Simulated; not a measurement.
# SiC/GaN/HfB2: a contact from a semiconductor to a metal

Aim: where the metal's Fermi level sits in the semiconductor's gap in SiC/GaN/HfB2, and what the stack passes. The semiconductor is SiC zinc blende(111), undoped, with its far face capped by hydrogen, and the metal is HfB2 AlB2(0001), with GaN zinc blende(111) between them (whole bilayers). After relaxation the nearest pair at the metal is B–Ga at 2.68 Å, at a slant. The common net has a side of 3.097 Å, which strains the semiconductor by +0.0 %, the layer between by -3.7 % and the metal by -1.7 %, against typed lattice constants near PBE's. The first steps treat the bulk crystals alone.

Method: PBE DFT, plane waves, PAW files, in the first sound run; inputs show where later runs differ.

### Step 1. The starting structure

The structure is cubic, space group F-43m (No. 216). Conventional cell: a = 4.380 Å, b = 4.380 Å, c = 4.380 Å, α = 90.00°, β = 90.00°, γ = 90.00°. Si has 4 C at 1.90 Å nearest. C has 4 Si at 1.90 Å nearest. Farther neighbours are not listed.

### Step 2. Layer spacing of the electrode, 6 atoms, electrode SiC zinc blende(111)

The electrode is held to the junction's net and relaxed along the normal; its spacing is used for the ideal lead layers.

Input file input.yaml:

```yaml
crystal:
  lattice:
    - [3.097, 0.0, 0.0]
    - [-1.5485, 2.6820806755, 0.0]
    - [0.0, 0.0, 7.5866014998]
  atoms:
    - { symbol: Si, position: [0.0, 0.0, 0.0] }
    - { symbol: C, position: [0.0, 0.0, 0.25] }
    - { symbol: Si, position: [0.3333333333, 0.6666666667, 0.3333333333] }
    - { symbol: C, position: [0.3333333333, 0.6666666667, 0.5833333333] }
    - { symbol: Si, position: [0.6666666667, 0.3333333333, 0.6666666667] }
    - { symbol: C, position: [0.6666666667, 0.3333333333, 0.9166666667] }
kpoints:
  mp_grid: { grid: [12, 12, 4] }
scf:
  occupations: { method: fermi_dirac, width: 0.1 }
  max_iter: 150
hamiltonian:
  xc: pbe
relax:
  f_tol: 0.01
  max_steps: 40
  cell: { fix: [a, b, angles] }
```

On the command line:

```
$ dft run input.yaml --threads 4 --pin off --max-ram 16384MiB --backend cpu --events-out ev --progress --plain --runs-dir out
```

Numbers of over 12 decimals in the logs are rounded to 6 here.

What it wrote:

```text
Engine: dft, aarch64-unknown-linux-gnu
Pseudopotentials: kind: paw
Pseudopotential: Si, paw, valence charge 4, recommended cutoff 420 eV (normal), Si.paw
Pseudopotential: C, paw, valence charge 4, recommended cutoff 420 eV (normal), C.paw
Functional definition: PBE
  parameter kappa = 0.804
  parameter beta = 0.066725
  exchange = pbe_x(kappa = kappa, mu = beta*pi^2/3)
  correlation = pbe_c(beta = beta)
Crystal: 6 atoms, lattice volume = 63.017 Å³
Basis set: ecut = 420 eV, 1225 PW (Γ), exchange–correlation on 48×48×108 points (8 copies of the dense FFT grid, shifted against one another)
Bands: 18, of which v1, the nominal top of the filled ones, is band 12 counted from 1 (11 counted from 0)
Symmetry: 18 space group operations
Space group: R3m (ITA 160), of the structure as read, at distance tolerance 4.0e-5 Å
k-points: 69 of 576 (time reversal used)
Non-local potential: Si, projectors of the file, l = 0: 2, l = 1: 2, l = 2: 2
Non-local potential: C, projectors of the file, l = 0: 2, l = 1: 2, l = 2: 1
PAW form: soft (Blöchl's): semilocal exchange-correlation on the pseudo side does not see the compensation charge
PAW one-centre angular grid: Si, 110 points (default); XC on 64 Gauss nodes
PAW one-centre angular grid: C, 110 points (default); XC on 64 Gauss nodes
Initial density: superposition of atomic densities (neutral atoms: chi_scale 0, normalization atom), corrected by the library's trained network
Initial wavefunctions: pseudopotential atomic-orbital guess
Functional: x = pbe(κ = 0.804, μ = 0.219515), c = pbe(β = 0.066725)
SCF iter   1: F=—  HF=-2661.480583 eV  |F-HF|=—  |Δ(HF+E_count)|=         —  Δρ=2.38e-3  dr2=3.80e-3  ethr=1.77e-3  ⟨swp⟩=5.7  Hψ=7146  notcnv=0
preconditioner: auto → none  [insulator: Δε(μ)=1.348 eV  Ē_g=11.854 eV  σ=0.100 eV  W_gap=1.00  n_scr=4 (ndim 8)  ℏωp=22.9 eV  f_vac=0.000  D(μ)=0.00/eV (n_scr^D=0)  ε∞_Penn≈4.7]
SCF iter   2: F=—  HF=-2661.480514 eV  |F-HF|=—  |Δ(HF+E_count)|=   6.86e-5  Δρ=5.54e-4  dr2=5.85e-5  ethr=1.58e-5  ⟨swp⟩=2.3  Hψ=2590  notcnv=0
SCF iter   3: F=—  HF=-2661.480679 eV  |F-HF|=—  |Δ(HF+E_count)|=   1.65e-4  Δρ=2.58e-4  dr2=1.20e-5  ethr=2.44e-7  ⟨swp⟩=2.8  Hψ=1980  notcnv=0
iter 4 did not close the SCF: its close was put off for the readings that it lacked (scf_convergence_deferred on its scf_iter line)
SCF iter   4: F=-2661.480725 eV  HF=-2661.480725 eV  |F-HF|=1.88e-7  |Δ(HF+E_count)|=   4.61e-5  Δρ=1.36e-5  dr2=5.17e-8  ethr=5.01e-8  ⟨swp⟩=2.0  Hψ=1946  notcnv=0
iter 5 did not close the SCF: its close was put off for the readings that it lacked (scf_convergence_deferred on its scf_iter line)
SCF iter   5: F=-2661.480725 eV  HF=-2661.480725 eV  |F-HF|=7.41e-10  |Δ(HF+E_count)|=   2.12e-7  Δρ=1.49e-6  dr2=9.24e-10  ethr=2.16e-10  ⟨swp⟩=2.0  Hψ=1968  notcnv=0
SCF iter   6: F=-2661.480725 eV  HF=-2661.480725 eV  |F-HF|=3.09e-11  |Δ(HF+E_count)|=  8.72e-10  Δρ=2.40e-7  dr2=2.16e-11  ethr=3.85e-12  ⟨swp⟩=1.4  Hψ=3467  notcnv=0
SCF 1 converged in 6 iterations: F = -2661.480725 eV  dr2 = 2.16e-11
  greatest PAW one-centre occupation: 0.643 electrons in one spin orbital (limit 2), on the C atom at site 5 (counted from 0), in its partial waves of l = 0
relax step   1: F+E_penalty+E_count = -2661.48072521 eV  Δ(F+E_penalty+E_count) = +0.000e0 eV  max|allowed force component| = 6.019e-4 eV/Å  Δτ_max = 0.0000 Å  P = -0.028 GPa  Ω = 63.017 Å³  fix = [a, b, alpha, beta, gamma]  reactions: a -0.015, b -0.015 GPa  (6 SCF iters, dr2 threshold 1.00e-7 eV, accepted)
Crystal: 6 atoms, lattice volume = 63.013 Å³
Initial density: handed on by an earlier stage of this run
Initial wavefunctions: those handed on with the density
iter 1 solved again at ethr=1.37e-9 eV; its pass at ethr=3.10e-3 eV (dr2=3.29e-7 eV) is discarded
SCF iter   1: F=—  HF=-2661.480711 eV  |F-HF|=—  |Δ(HF+E_count)|=         —  Δρ=2.20e-5  dr2=3.34e-7  ethr=1.37e-9  ⟨swp⟩=2.7  Hψ=6870  notcnv=0
preconditioner: auto → none  [insulator: Δε(μ)=1.373 eV  Ē_g=11.864 eV  σ=0.100 eV  W_gap=1.00  n_scr=4 (ndim 8)  ℏωp=22.9 eV  f_vac=0.000  D(μ)=0.00/eV (n_scr^D=0)  ε∞_Penn≈4.7]
SCF iter   2: F=—  HF=-2661.480735 eV  |F-HF|=—  |Δ(HF+E_count)|=   2.39e-5  Δρ=5.92e-6  dr2=1.72e-8  ethr=1.37e-9  ⟨swp⟩=2.0  Hψ=2070  notcnv=0
iter 3 did not close the SCF: its close was put off for the readings that it lacked (scf_convergence_deferred on its scf_iter line)
SCF iter   3: F=-2661.480735 eV  HF=-2661.480735 eV  |F-HF|=8.64e-11  |Δ(HF+E_count)|=   4.45e-9  Δρ=1.91e-6  dr2=1.30e-9  ethr=7.19e-11  ⟨swp⟩=2.1  Hψ=2054  notcnv=0
iter 4 did not close the SCF: its close was put off for the readings that it lacked (scf_convergence_deferred on its scf_iter line)
SCF iter   4: F=-2661.480735 eV  HF=-2661.480735 eV  |F-HF|=1.64e-11  |Δ(HF+E_count)|=  2.50e-11  Δρ=3.09e-7  dr2=2.37e-11  ethr=5.40e-12  ⟨swp⟩=2.0  Hψ=2072  notcnv=0
iter 5 did not close the SCF: its close was put off for the readings that it lacked (scf_convergence_deferred on its scf_iter line)
SCF iter   5: F=-2661.480735 eV  HF=-2661.480735 eV  |F-HF|=9.09e-13  |Δ(HF+E_count)|=  1.86e-11  Δρ=2.91e-8  dr2=3.26e-13  ethr=1.00e-12  ⟨swp⟩=1.0  Hψ=1242  notcnv=0
iter 6 did not close the SCF: its close was put off for the readings that it lacked (scf_convergence_deferred on its scf_iter line)
SCF iter   6: F=-2661.480735 eV  HF=-2661.480735 eV  |F-HF|=4.55e-13  |Δ(HF+E_count)|=  4.55e-13  Δρ=5.73e-9  dr2=1.10e-14  ethr=1.00e-12  ⟨swp⟩=1.0  Hψ=1242  notcnv=0
SCF iter   7: F=-2661.480735 eV  HF=-2661.480735 eV  |F-HF|=0.00e0  |Δ(HF+E_count)|=  1.36e-12  Δρ=1.24e-9  dr2=7.56e-16  ethr=1.00e-12  ⟨swp⟩=1.0  Hψ=2760  notcnv=0
SCF 2 converged in 7 iterations: F = -2661.480735 eV  dr2 = 7.56e-16
relax step   2: F+E_penalty+E_count = -2661.48073472 eV  Δ(F+E_penalty+E_count) = -9.504e-6 eV  max|allowed force component| = 1.022e-3 eV/Å  Δτ_max = 0.0000 Å  P = -0.011 GPa  Ω = 63.013 Å³  energy of the carried Pulay correction = +8.637e-6 eV  fix = [a, b, alpha, beta, gamma]  reactions: a -0.010, b -0.010 GPa  (7 SCF iters, dr2 threshold 7.10e-9 eV, accepted)
Initial wavefunctions: pseudopotential atomic-orbital guess (no wavefunctions were taken with the density)
iter 1 solved again at ethr=7.88e-8 eV; its pass at ethr=3.10e-3 eV (dr2=1.89e-5 eV) is discarded
SCF iter   1: F=—  HF=-2661.480711 eV  |F-HF|=—  |Δ(HF+E_count)|=         —  Δρ=4.10e-6  dr2=4.73e-9  ethr=7.88e-8  ⟨swp⟩=3.0  Hψ=10492  notcnv=0
eigensolver tolerance schedule: the retry pair's looser diagonalisation over-reported the residual by 3996.91 of it (diagonalisation noise at 0.11 of the residual, at the tolerance the schedule requests for it); recorded, not acted on — ethr = c·dr2/N_el stays at c = 1.0e-1
SCF iter   2: F=—  HF=-2661.480735 eV  |F-HF|=—  |Δ(HF+E_count)|=   2.40e-5  Δρ=2.24e-6  dr2=1.79e-9  ethr=1.97e-11  ⟨swp⟩=3.0  Hψ=2815  notcnv=0
SCF iter   3: F=—  HF=-2661.480735 eV  |F-HF|=—  |Δ(HF+E_count)|=  2.13e-10  Δρ=1.44e-6  dr2=6.54e-10  ethr=7.44e-12  ⟨swp⟩=1.0  Hψ=1242  notcnv=0
SCF iter   4: F=—  HF=-2661.480735 eV  |F-HF|=—  |Δ(HF+E_count)|=  4.27e-11  Δρ=9.20e-7  dr2=2.44e-10  ethr=2.73e-12  ⟨swp⟩=1.0  Hψ=1242  notcnv=0
SCF iter   5: F=—  HF=-2661.480735 eV  |F-HF|=—  |Δ(HF+E_count)|=  1.82e-12  Δρ=7.00e-7  dr2=1.37e-10  ethr=1.02e-12  ⟨swp⟩=1.0  Hψ=1242  notcnv=0
SCF iter   6: F=—  HF=-2661.480735 eV  |F-HF|=—  |Δ(HF+E_count)|=  9.09e-13  Δρ=5.39e-7  dr2=8.16e-11  ethr=1.00e-12  ⟨swp⟩=1.0  Hψ=1242  notcnv=0
iter 7 did not close the SCF: its close was put off for the readings that it lacked (scf_convergence_deferred on its scf_iter line)
SCF iter   7: F=-2661.480735 eV  HF=-2661.480735 eV  |F-HF|=1.82e-12  |Δ(HF+E_count)|=  9.09e-13  Δρ=2.86e-7  dr2=2.31e-11  ethr=1.00e-12  ⟨swp⟩=1.0  Hψ=1242  notcnv=0
iter 8 did not close the SCF: its close was put off for the readings that it lacked (scf_convergence_deferred on its scf_iter line)
SCF iter   8: F=-2661.480735 eV  HF=-2661.480735 eV  |F-HF|=4.55e-13  |Δ(HF+E_count)|=  9.09e-13  Δρ=1.04e-7  dr2=3.04e-12  ethr=1.00e-12  ⟨swp⟩=1.0  Hψ=1242  notcnv=0
iter 9 did not close the SCF: its close was put off for the readings that it lacked (scf_convergence_deferred on its scf_iter line)
SCF iter   9: F=-2661.480735 eV  HF=-2661.480735 eV  |F-HF|=4.55e-13  |Δ(HF+E_count)|=  9.09e-13  Δρ=3.64e-8  dr2=3.63e-13  ethr=1.00e-12  ⟨swp⟩=1.0  Hψ=1242  notcnv=0
iter 10 did not close the SCF: its close was put off for the readings that it lacked (scf_convergence_deferred on its scf_iter line)
SCF iter  10: F=-2661.480735 eV  HF=-2661.480735 eV  |F-HF|=1.36e-12  |Δ(HF+E_count)|=  4.55e-13  Δρ=3.81e-10  dr2=8.67e-17  ethr=1.00e-12  ⟨swp⟩=1.0  Hψ=1242  notcnv=0
SCF iter  11: F=-2661.480735 eV  HF=-2661.480735 eV  |F-HF|=9.09e-13  |Δ(HF+E_count)|=  9.09e-13  Δρ=4.02e-10  dr2=8.26e-17  ethr=1.00e-12  ⟨swp⟩=1.0  Hψ=2766  notcnv=0
SCF 3 converged in 11 iterations: F = -2661.480735 eV  dr2 = 8.26e-17
relax step   3: F+E_penalty+E_count = -2661.48073472 eV  Δ(F+E_penalty+E_count) = +2.274e-12 eV  max|allowed force component| = 1.022e-3 eV/Å  Δτ_max = 0.0000 Å  P = -0.012 GPa  Ω = 63.013 Å³  fix = [a, b, alpha, beta, gamma]  reactions: a -0.011, b -0.011 GPa  stress off target by 1.37e-2 GPa on what of the cell is left free  SCF on the basis re-selected at this cell (its energy is not comparable with the rows above)  (11 SCF iters)
basis re-selected at this cell: Δ(F+E_penalty+E_count) = +2.274e-12 eV, ΔP = -0.000 GPa vs the last step (what re-selecting the basis moved, of the pressure what is left beyond the Pulay correction that the steps carried, after the strain that the cell walked since its last selection, with what the two solves' SCF thresholds leave and, on support functions, any second-order correction that the steps lacked; it is no  [...]
SCF converged after 11 iterations
Free energy (F): -2661.480735 eV
Harris-Foulkes:  -2661.480735 eV  (|F-HF|=9.09e-13)
Internal energy: -2661.480680 eV  (E = F + TS)
E sigma→0 (E₀):  -2661.480708 eV
Entropy (-TS):   -0.000054 eV (-0.009 meV/atom)
Fermi energy:    10.071551 eV
--- Per-component energies (eV) ---
  E_band       = 82.509951
  E_kinetic    = 404.742827
  E_local      = -315.956988  (includes V_loc(G=0)·N_el)
  E_nonlocal   = 154.990211
  E_hartree    = 96.611039
  E_xc         = -315.708293
  E_vxc        = -327.066085  (∫ρ·V_xc dr)
  E_paw        = -1836.062422  (= ΣΔE_a)
  E_vpaw       = -27.422126  (= ΣTr[D̂ρ^β])
  E_aug_tail   = 0.000034  (compensation charges beyond the density's cutoff)
  E_ewald      = -850.097088
  E_smearing   = -0.000054  (= −TS)
  E_closure    = 0.000000  (closes the sum)
  Σ components = -2661.480735   (vs F -2661.480735, Δ=0.00e0)
--- Forces (eV/Å), atoms counted from 1 ---
  atom   1  Si    -0.00000000     0.00000000     0.00102225
  atom   2  C      0.00000000    -0.00000000    -0.00102214
  atom   3  Si    -0.00000000     0.00000000     0.00102225
  atom   4  C      0.00000000    -0.00000000    -0.00102214
  atom   5  Si    -0.00000000     0.00000000     0.00102225
  atom   6  C      0.00000000    -0.00000000    -0.00102214
  max |Σ_I F_I| component: 3.54e-7 eV/Å
--- Stress (GPa, compression-positive) ---
       -0.010601       0.000000      -0.000000
        0.000000      -0.010601      -0.000000
       -0.000000      -0.000000      -0.013740
  P = ⅓ Tr σ = -0.0116 GPa (-0.116 kbar)
--- Relaxed structure (2 steps of the walk, 2 accepted, 1 SCFs on fresh bases) ---
  F+E_penalty+E_count = -2661.48073472 eV   max|allowed force component| = 1.022e-3 eV/Å   (the final SCF, on the basis selected at the relaxed cell)
  cell:  # Å, volume = 63.0125 Å³
    - [3.097000, 0, 0]
    - [-1.548500, 2.682081, 0]
    - [0, 0, 7.586017]
  atoms:
    - { symbol: Si, position: [0, 0, -3.873759538431512e-6] }
    - { symbol: C, position: [0, 0, 0.250004] }
    - { symbol: Si, position: [0.333333, 0.666667, 0.333329] }
    - { symbol: C, position: [0.333333, 0.666667, 0.583337] }
    - { symbol: Si, position: [0.666667, 0.333333, 0.666663] }
    - { symbol: C, position: [0.666667, 0.333333, 0.916671] }
```

The job ended after 6.5 s (4 threads of Arm Neoverse V1, shared host; peak memory 0.42 GiB; 25 s of CPU time).

Little changed from the start: no atom moved by 0.005 Å and no cell edge by 0.1 %.

Numbers from this step:

```
free energy  : -2661.4807 eV
Fermi energy : 10.07 eV
pressure     : -0.01165 GPa
```

### Step 3. The strained electrode, 3 atoms, electrode HfB2 AlB2(0001)

System of this step: HfB2. The structure is hexagonal, space group P6/mmm (No. 191). The conventional cell has a = 3.097 Å, b = 3.097 Å, c = 3.531 Å, α = 90.00°, β = 90.00°, γ = 120.00°. Hf has 12 B at 2.51 Å nearest. B has 3 B at 1.79 Å and 6 Hf at 2.51 Å nearest. Farther neighbours are not listed.

The electrode is held to the junction's net and relaxed along the normal; its spacing is used for the ideal lead layers.

input.yaml, the sections that differ from step 2:

```yaml
crystal:
  lattice:
    - [3.097, 0.0, 0.0]
    - [-1.5485, 2.6820806755, 0.0]
    - [0.0, 0.0, 3.5311044444]
  atoms:
    - { symbol: Hf, position: [0.0, 0.0, 0.0] }
    - { symbol: B, position: [0.3333333333, 0.6666666667, 0.5] }
    - { symbol: B, position: [0.6666666667, 0.3333333333, 0.5] }
kpoints:
  mp_grid: { grid: [12, 12, 9] }
# scf, hamiltonian, relax: as in step 2
```

What it wrote:

```text
[...]
Crystal: 3 atoms, lattice volume = 29.331 Å³
Basis set: ecut = 420 eV, 563 PW (Γ), exchange–correlation on 48×48×48 points (8 copies of the dense FFT grid, shifted against one another)
Bands: 20, of which v1, the nominal top of the filled ones, is band 16 counted from 1 (15 counted from 0)
Symmetry: 24 space group operations
[...]
k-points: 95 of 1296
[...]
SCF iter   1: F=—  HF=-16036.194307 eV  |F-HF|=—  |Δ(HF+E_count)|=         —  Δρ=1.67e-3  dr2=8.43e-4  ethr=1.77e-3  ⟨swp⟩=4.1  Hψ=7457  notcnv=0
[...]
SCF iter   6: F=-16036.194018 eV  HF=-16036.194018 eV  |F-HF|=1.46e-9  |Δ(HF+E_count)|=   9.35e-9  Δρ=2.99e-6  dr2=2.30e-9  ethr=1.32e-10  ⟨swp⟩=2.7  Hψ=7126  notcnv=0
SCF 1 converged in 6 iterations: F = -16036.194018 eV  dr2 = 2.30e-9
[...]
relax step   1: F+E_penalty+E_count = -16036.19401761 eV  Δ(F+E_penalty+E_count) = +0.000e0 eV  max|allowed force component| = 1.727e-16 eV/Å  Δτ_max = 0.0000 Å  P = +5.450 GPa  Ω = 29.331 Å³  fix = [a, b, alpha, beta, gamma]  reactions: a +9.146, b +9.146 GPa  (6 SCF iters, dr2 threshold 1.00e-7 eV, accepted)
Crystal: 3 atoms, lattice volume = 29.126 Å³
[...]
SCF iter   5: F=-16036.194638 eV  HF=-16036.194638 eV  |F-HF|=5.28e-9  |Δ(HF+E_count)|=   6.77e-8  Δρ=1.15e-5  dr2=9.49e-9  ethr=9.37e-10  ⟨swp⟩=4.2  Hψ=6849  notcnv=0
SCF 2 converged in 5 iterations: F = -16036.194638 eV  dr2 = 9.49e-9
relax step   2: F+E_penalty+E_count = -16036.19463777 eV  Δ(F+E_penalty+E_count) = -6.202e-4 eV  max|allowed force component| = 1.604e-16 eV/Å  Δτ_max = 0.0000 Å  P = +7.174 GPa  Ω = 29.126 Å³  energy of the carried Pulay correction = +2.335e-4 eV  fix = [a, b, alpha, beta, gamma]  reactions: a +10.082, b +10.082 GPa  (5 SCF iters, dr2 threshold 3.00e-7 eV, accepted)
Crystal: 3 atoms, lattice volume = 29.210 Å³
[...]
SCF iter   4: F=-16036.194895 eV  HF=-16036.194895 eV  |F-HF|=4.93e-8  |Δ(HF+E_count)|=   5.16e-8  Δρ=2.25e-5  dr2=7.31e-8  ethr=9.37e-10  ⟨swp⟩=4.1  Hψ=6886  notcnv=0
SCF 3 converged in 4 iterations: F = -16036.194895 eV  dr2 = 7.31e-8
relax step   3: F+E_penalty+E_count = -16036.19489451 eV  Δ(F+E_penalty+E_count) = -2.567e-4 eV  max|allowed force component| = 1.110e-16 eV/Å  Δτ_max = 0.0000 Å  P = +6.455 GPa  Ω = 29.210 Å³  energy of the carried Pulay correction = +1.370e-4 eV  fix = [a, b, alpha, beta, gamma]  reactions: a +9.690, b +9.690 GPa  (4 SCF iters, dr2 threshold 3.00e-7 eV, accepted)
[...]
SCF iter   6: F=-16036.194774 eV  HF=-16036.194774 eV  |F-HF|=3.64e-12  |Δ(HF+E_count)|=  1.82e-11  Δρ=8.12e-8  dr2=1.76e-12  ethr=1.00e-12  ⟨swp⟩=5.1  Hψ=8233  notcnv=0
SCF 4 converged in 6 iterations: F = -16036.194774 eV  dr2 = 1.76e-12
relax step   4: F+E_penalty+E_count = -16036.19477418 eV  Δ(F+E_penalty+E_count) = +1.203e-4 eV  max|allowed force component| = 1.542e-16 eV/Å  Δτ_max = 0.0000 Å  P = +6.449 GPa  Ω = 29.210 Å³  fix = [a, b, alpha, beta, gamma]  reactions: a +9.687, b +9.687 GPa  stress off target by 2.78e-2 GPa on what of the cell is left free  SCF on the basis re-selected at this cell (its energy is not comparable with the rows above)  (6 SCF iters)
[...]
SCF converged after 6 iterations
Free energy (F): -16036.194774 eV
[...]
Internal energy: -16036.187221 eV  (E = F + TS)
E sigma→0 (E₀):  -16036.190998 eV
Entropy (-TS):   -0.007553 eV (-2.518 meV/atom)
Fermi energy:    20.940467 eV
[...]
--- Stress (GPa, compression-positive) ---
        9.687099       0.000000      -0.000000
        0.000000       9.687099      -0.000000
       -0.000000      -0.000000      -0.027822
  P = ⅓ Tr σ = 6.4488 GPa (64.488 kbar)
--- Relaxed structure (3 steps of the walk, 3 accepted, 1 SCFs on fresh bases) ---
[...]
cell:  # Å, volume = 29.2101 Å³
    - [3.097000, 0, 0]
    - [-1.548500, 2.682081, 0]
    - [0, 0, 3.516582]
  atoms:
    - { symbol: Hf, position: [0, 0, 0] }
    - { symbol: B, position: [0.333333, 0.666667, 0.500000] }
    - { symbol: B, position: [0.666667, 0.333333, 0.500000] }
```

Run time: 3.2 s. Hardware: 4 threads; peak memory 0.37 GiB; 11 s of CPU time.

The steps of the relaxation:

```
step  energy less that of the first step (eV)  largest force component (eV/Å)  pressure (GPa)  volume (Å³)
   1                                   0.0000                          0.0000            5.45        29.33
   2                                  -0.0006                          0.0000            7.17        29.13
   3                                  -0.0009                          0.0000            6.45        29.21
  4*                                  -0.0008                          0.0000            6.45        29.21
```

Relaxation steps marked * repeat the geometry before them on a plane-wave basis chosen anew for their cell, so energy and pressure can jump there.

Forces are held to the 24 operations that the run works with; a distortion that breaks them can't arise in this run.

| conventional cell, symmetrised | before | after | change |
| --- | --- | --- | --- |
| a (Å) | 3.097 | 3.097 | -0.0 % |
| b (Å) | 3.097 | 3.097 | -0.0 % |
| c (Å) | 3.531 | 3.517 | -0.4 % |
| volume (Å³/atom) | 9.78 | 9.74 | -0.4 % |

Final coordinates:

```cif
data_structure
_symmetry_space_group_name_H-M 'P 1'
_symmetry_Int_Tables_number 1
_cell_length_a 3.0970
_cell_length_b 3.0970
_cell_length_c 3.5166
_cell_angle_alpha 90.000
_cell_angle_beta 90.000
_cell_angle_gamma 120.000
_cell_volume 29.21
loop_
_atom_site_label
_atom_site_type_symbol
_atom_site_fract_x
_atom_site_fract_y
_atom_site_fract_z
_atom_site_occupancy
Hf1 Hf 0.00000 0.00000 0.00000 1
B2 B 0.33333 0.66667 0.50000 1
B3 B 0.66667 0.33333 0.50000 1
```

Numbers from this step:

| Property | Result |
| --- | --- |
| free energy | -16036.1948 eV |
| Fermi energy | 20.94 eV |
| pressure | 6.449 GPa |

[end of part 1 of 5]

[Logs are printed without paths, hosts, clocks, repeated set-up lines and the standing remarks that a program may print on its own settings, such as how far it seeks lower states.]

[Hosts, paths, dates, database ids (printed as entryN), source tags and the programs' standing remarks are cut or masked in the printed files.]
